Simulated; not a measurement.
# Band gap of MoSO (2H monolayer (Janus)) from density functionals to GW, part 2 of 2

What gap does each level of theory give for MoSO (2H monolayer (Janus)), and in what time?

Density functionals, hybrids and G0W0, plane waves, PAW. Known limits of the many-body steps: finite bands, screening cutoff and k mesh; no spin-orbit coupling in G0W0; screening cutoff under 40 eV in some runs; crude mesh.

So far. Step 5 (HSE06 on the 6×6×1 mesh): Over mesh and listed points the gap is 1.635 eV, from k = Γ to k = (0.333, 0.333, 0.000). The least direct gap found is 2.696 eV, at k = (0.333, 0.333, 0.000). HSE06 against PBE: 1.635 − 1.088 = +0.547 eV. The runs also differ in mesh (9×9×1 and 6×6×1), so how much of this comes from the functional alone is not known. The program's warnings for this run: metallic iterate.

In doubt: masses and optical values from hybrid runs of this build are listed as unsure (step 8), which bears on the screening that GW takes from such a start.

### Step 7. G0W0@PBE, 6×6×1 mesh, 435 empty bands, screening to 90 eV, PAW set soft_1 files

G0W0 replaces the xc potential by a self-energy built once from the orbitals of the start. Levels are corrected in the window of bands that the input names, at points of the mesh.

This step: G0W0 on PBE, plane waves, PAW; PAW set soft_1.

File input.yaml:

```yaml
crystal:
  lattice:
    - [3.0000149636, 0.0, 0.0]
    - [-1.5000074818, 2.5980891702, 0.0]
    - [0.0, 0.0, 28.8]
  atoms:
    - { symbol: Mo, position: [0.3333333333, 0.6666666667, 0.5083329186] }
    - { symbol: O, position: [0.6666666667, 0.3333333333, 0.5482210235] }
    - { symbol: S, position: [0.6666666667, 0.3333333333, 0.4517789765] }
  periodic: [true, true, false]
kpoints:
  mp_grid: { grid: [6, 6, 1] }
hamiltonian:
  xc: pbe
  pseudopotentials: { kind: paw, paw: { folder: soft_1 } }
scf:
  occupations: { method: fixed }
  convergence: { dr2_threshold: 1.0e-10 }
gw:
  n_empty_bands: 435
  ecut_chi: 90.0
  qp_bands: [v2, c2]
  qp_kpoints: band_edges
  screening: { model: contour_deformation }
```

Launch:

```
dft run input.yaml --threads 4 --pin off --max-ram 17510MiB --backend cpu --events-out ev --progress --plain --runs-dir out
```

Numbers of over 12 decimals in the logs are rounded to 6 here.

What it wrote:

```text
[...]
Crystal: 3 atoms, lattice volume = 224.476 Å³
Basis set: ecut = 420 eV, 4249 PW (Γ)
Bands: 17, of which v1, the nominal top of the filled ones, is band 13 counted from 1 (12 counted from 0)
Symmetry: 6 space group operations
[...]
k-points: 7 of 36 (time reversal used)
[...]
1    15     -3.7560   -16.2713    -3.8988   -20.9844  0.7056    -2.9188    -2.9417  root
[...]
6    12     -8.8157   -22.7555     3.6944   -18.8000  0.6743    -9.0795    -9.0768  root
     6    13     -6.8360   -20.2551     0.7549   -19.4652  0.7183    -6.8710    -6.8709  root
     6    14     -4.7091   -16.5379    -3.7950   -21.1175  0.7124    -3.9064    -3.9246  root
     6    15     -3.0231   -14.0651    -4.5584   -19.4439  0.7052    -2.1776    -2.2027  root
[key lines of the parts left out:]
SCF converged after 15 iterations
Free energy (F): -6426.993180 eV
Fermi energy:    -5.797122 eV
```

Wall time 2.7 min (4 threads of Arm Neoverse V2, shared host); peak memory 3.4 GiB; 9.3 min of CPU time.

This step gave:

| Quantity | Value |
| --- | --- |
| bands summed | 448 |
| plane waves in the screening matrix | 447 |
| G0W0 gap over the corrected points | 1.880 eV |
| k of the valence top | 0, 0, 0 |
| k of the conduction bottom | 0.3333, 0.3333, 0 |
| starting gap on the mesh | 1.088 eV |
| Z at the valence top | 0.7089 |
| Z at the conduction bottom | 0.7124 |
| least direct G0W0 gap over the corrected points | 2.946 eV |

Over 6 of 7 irreducible mesh points the G0W0 gap is 1.880 eV, from k = Γ to k = (0.333, 0.333, 0.000). The PBE gap of this run on the mesh is 1.088 eV. The two states that bound the G0W0 gap lie that far apart at the start, so the correction of the gap is 1.880 − 1.088 = +0.792 eV. The program's warnings for this run: metallic iterate.

### Step 8. G0W0@HSE06, 6×6×1 mesh, 202 empty bands, screening to 54 eV, PAW set soft_1 files

This step: G0W0 on HSE06, plane waves, PAW; PAW set soft_1.

Edit input.yaml of step 7 so:

```diff
@@ -13,3 +13,3 @@
 hamiltonian:
-  xc: pbe
+  xc: hse06
   pseudopotentials: { kind: paw, paw: { folder: soft_1 } }
@@ -17,6 +17,5 @@
   occupations: { method: fixed }
-  convergence: { dr2_threshold: 1.0e-10 }
 gw:
-  n_empty_bands: 435
-  ecut_chi: 90.0
+  n_empty_bands: 202
+  ecut_chi: 54.0
   qp_bands: [v2, c2]
```

What it wrote:

```text
[...]
Crystal: 3 atoms, lattice volume = 224.476 Å³
Basis set: ecut = 420 eV, 4249 PW (Γ)
Bands: 17, of which v1, the nominal top of the filled ones, is band 13 counted from 1 (12 counted from 0)
Symmetry: 6 space group operations
[...]
k-points: 7 of 36 (time reversal used)
[...]
1    14     -3.8428   -14.2548    -3.5528   -18.5868  0.7555    -3.0501    -3.0637  root
     1    15     -3.5899   -15.8832    -3.5076   -20.2537  0.7455    -2.7094    -2.7271  root
[...]
6    12     -9.8838   -22.4727     3.4754   -19.4382  0.7201    -9.4476    -9.4429  root
     6    13     -7.4431   -20.0980     0.8867   -19.5854  0.7556    -7.0709    -7.0689  root
     6    14     -4.7471   -16.4167    -3.3034   -20.6187  0.7517    -3.8319    -3.8484  root
     6    15     -2.7134   -13.5156    -4.0995   -18.3605  0.7478    -1.9524    -1.9681  root
[key lines of the parts left out:]
Free energy (F): -6429.029041 eV
Fermi energy:    -6.381900 eV
```

Run time: 2.1 min. Hardware: 4 threads; peak memory 2.5 GiB.

Numbers from this step:

```
bands summed                                    : 215
plane waves in the screening matrix             : 197
G0W0 gap over the corrected points              : 2.111 eV
k of the valence top                            : 0, 0, 0
k of the conduction bottom                      : 0.3333, 0.3333, 0
starting gap on the mesh                        : 1.635 eV
Z at the valence top                            : 0.7502
Z at the conduction bottom                      : 0.7517
least direct G0W0 gap over the corrected points : 3.221 eV
```

Over 6 of 7 irreducible mesh points the G0W0 gap is 2.111 eV, from k = Γ to k = (0.333, 0.333, 0.000). The HSE06 gap of this run on the mesh is 1.635 eV. The two states that bound the G0W0 gap lie that far apart at the start, so the correction of the gap is 2.111 − 1.635 = +0.476 eV. G0W0@HSE06 against G0W0@PBE with 215 bands (a further run, in the table below): 2.111 − 1.913 = +0.198 eV, with the same mesh, files and cutoffs, and both edges at the same k points. The program's warnings for this run: metallic iterate.

### Step 9. The ladder

Each gap is the least one over the points named; times are wall times on shared hosts, not benchmarks. A G0W0 time includes the run's own self-consistent start. Runs with listed points see these and the mesh alone, so an edge that moves elsewhere is missed. Rows marked * are further runs, not shown as steps, whose inputs differ from the G0W0 step on the same start in the columns given; solver thresholds can differ too.

```
     level   mesh       files, cutoff  bands summed, screening                            points  gap (eV)  valence top      conduction bottom  least direct gap (eV)     time
       PBE  9×9×1  soft_1 PAW, 420 eV                        -                     mesh and path     1.088            Γ  (0.333, 0.333, 0.000)                  2.041      4 s
   PBE+SOC  9×9×1  soft_1 PAW, 420 eV                        -                     mesh and path     1.083            Γ  (0.333, 0.333, 0.000)                  2.028     17 s
    r2SCAN  9×9×1  soft_1 PAW, 500 eV                        -            mesh and listed points     1.180            Γ  (0.333, 0.333, 0.000)                  2.246    5.8 s
     HSE06  6×6×1  soft_1 PAW, 420 eV                        -            mesh and listed points     1.635            Γ  (0.333, 0.333, 0.000)                  2.696     32 s
      PBE0  6×6×1  soft_1 PAW, 420 eV                        -            mesh and listed points     2.317            Γ  (0.333, 0.333, 0.000)                  3.385     28 s
 G0W0@PBE*  6×6×1  soft_1 PAW, 420 eV                84, 27 eV    6 of 7 irreducible mesh points     2.120            Γ  (0.333, 0.333, 0.000)                  2.953     11 s
 G0W0@PBE*  6×6×1  soft_1 PAW, 420 eV               215, 54 eV    6 of 7 irreducible mesh points     1.913            Γ  (0.333, 0.333, 0.000)                  2.941     34 s
  G0W0@PBE  6×6×1  soft_1 PAW, 420 eV               448, 90 eV    6 of 7 irreducible mesh points     1.880            Γ  (0.333, 0.333, 0.000)                  2.946  2.7 min
 G0W0@PBE*  6×6×1  soft_1 PAW, 420 eV              812, 135 eV    6 of 7 irreducible mesh points     1.900            Γ  (0.333, 0.333, 0.000)                  2.961   10 min
 G0W0@PBE*  9×9×1  soft_1 PAW, 420 eV               215, 54 eV  10 of 12 irreducible mesh points     1.916            Γ  (0.333, 0.333, 0.000)                  2.941    100 s
 G0W0@PBE*  3×3×1  soft_1 PAW, 420 eV               215, 54 eV     all 3 irreducible mesh points     1.780            Γ  (0.333, 0.333, 0.000)                  2.776    9.9 s
G0W0@HSE06  6×6×1  soft_1 PAW, 420 eV               215, 54 eV    6 of 7 irreducible mesh points     2.111            Γ  (0.333, 0.333, 0.000)                  3.221  2.1 min
```

### Step 10. Results

| Item | Value |
| --- | --- |
| PBE, over mesh and path | 1.088 eV |
| PBE+SOC, over mesh and path | 1.083 eV |
| r2SCAN, over mesh and listed points | 1.180 eV |
| HSE06, over mesh and listed points | 1.635 eV |
| PBE0, over mesh and listed points | 2.317 eV |
| G0W0@PBE (448 bands, 6×6×1), over 6 of 7 irreducible mesh points | 1.880 eV |
| G0W0@HSE06, over 6 of 7 irreducible mesh points | 2.111 eV |
| known limits | finite bands, screening cutoff and k mesh; no spin-orbit coupling in G0W0; screening cutoff under 40 eV in some runs; crude mesh |

The rows run from 1.083 eV (PBE+SOC) to 2.317 eV (PBE0). They differ in mesh, plane-wave cutoff, bands and screening cutoff of G0W0 and the points over which the gap was sought as well as in level, so only pairs that share these are like for like. PBE+SOC against PBE: 1.083 − 1.088 = −0.005 eV, with the same mesh, set of files (read in its fully relativistic form for the spin-orbit run) and cutoff, and both edges at the same k points. PBE0 against HSE06: 2.317 − 1.635 = +0.682 eV, with the same mesh, files and cutoff, and both edges at the same k points. G0W0@HSE06 against G0W0@PBE with 215 bands: 2.111 − 1.913 = +0.198 eV, with the same mesh, files and cutoffs, and both edges at the same k points. G0W0@PBE (448 bands, 6×6×1) moves the gap of its own start on the mesh by 1.880 − 1.088 = +0.792 eV, between the same two levels. Both edges that PBE shows over mesh and path lie at k points where levels were corrected. Levels at other points were not corrected, so a lower G0W0 gap elsewhere in the zone is not ruled out. G0W0@HSE06 moves the gap of its own start on the mesh by 2.111 − 1.635 = +0.476 eV, between the same two levels. Both edges that HSE06 shows over mesh and listed points lie at k points where levels were corrected. Levels at other points were not corrected, so a lower G0W0 gap elsewhere in the zone is not ruled out. What spin-orbit coupling does to the G0W0 levels was not computed, so no sum with the G0W0 gap is formed. For G0W0@PBE: from 84 bands and 27 eV to 812 bands and 135 eV the gap moves by 1.900 − 2.120 = −0.220 eV (rung by rung 2.120, 1.913, 1.880, 1.900 eV); bands and screening cutoff rise together, so their parts are not told apart. The gap turns back along the series (2.120, 1.913, 1.880, 1.900 eV), so no line is drawn and the limit is not known. The other G0W0 rows are shown at one basis each (215 bands), so their distance from the limit is not known here. With the 9×9×1 mesh in place of the 6×6×1 mesh and all else as in the G0W0@PBE row with 215 bands, the gap differs by 1.916 − 1.913 = +0.003 eV, and that of the start by 1.088 − 1.088 = +0.000 eV. With the 3×3×1 mesh in place of the 6×6×1 mesh and all else as in the G0W0@PBE row with 215 bands, the gap differs by 1.780 − 1.913 = −0.133 eV, and that of the start by 1.099 − 1.088 = +0.011 eV. For G0W0@PBE (448 bands, 6×6×1): the program's warnings for this run: metallic iterate. For G0W0@HSE06: the program's warnings for this run: metallic iterate. For the further run with 84 bands on the 6×6×1 mesh, the program warns: metallic iterate. For the further run with 215 bands on the 6×6×1 mesh, the program warns: metallic iterate. For the further run with 812 bands on the 6×6×1 mesh, the program warns: metallic iterate. For the further run with 215 bands on the 9×9×1 mesh, the program warns: metallic iterate. For the further run with 215 bands on the 3×3×1 mesh, the program warns: metallic iterate. The G0W0 runs are scalar-relativistic. G0W0 is shown with one set of atomic data (soft_1 PAW), so the error from the files is not known here. A screening cutoff under 40 eV is crude: G0W0@PBE with 84 bands at 27 eV. The 3×3×1 mesh is crude for this cell: the images of its supercell lie only 9 Å apart.

[Paths, hosts, dates, memory and timing lines, banners, echoed tables and standing remarks are left out of the program output.]

[Logs are printed without paths, hosts, clocks, repeated set-up lines and the standing remarks that a program may print on its own settings, such as how far it seeks lower states.]

[Runs of the session that timed out or met a known fault of the program may be left out.]

[Cells called generated may have been cut or substituted from an entry of the Crystallography Open Database or the Materials Project.]

[Hosts, paths, dates, database ids (printed as entryN), source tags and the programs' standing remarks are cut or masked in the printed files.]
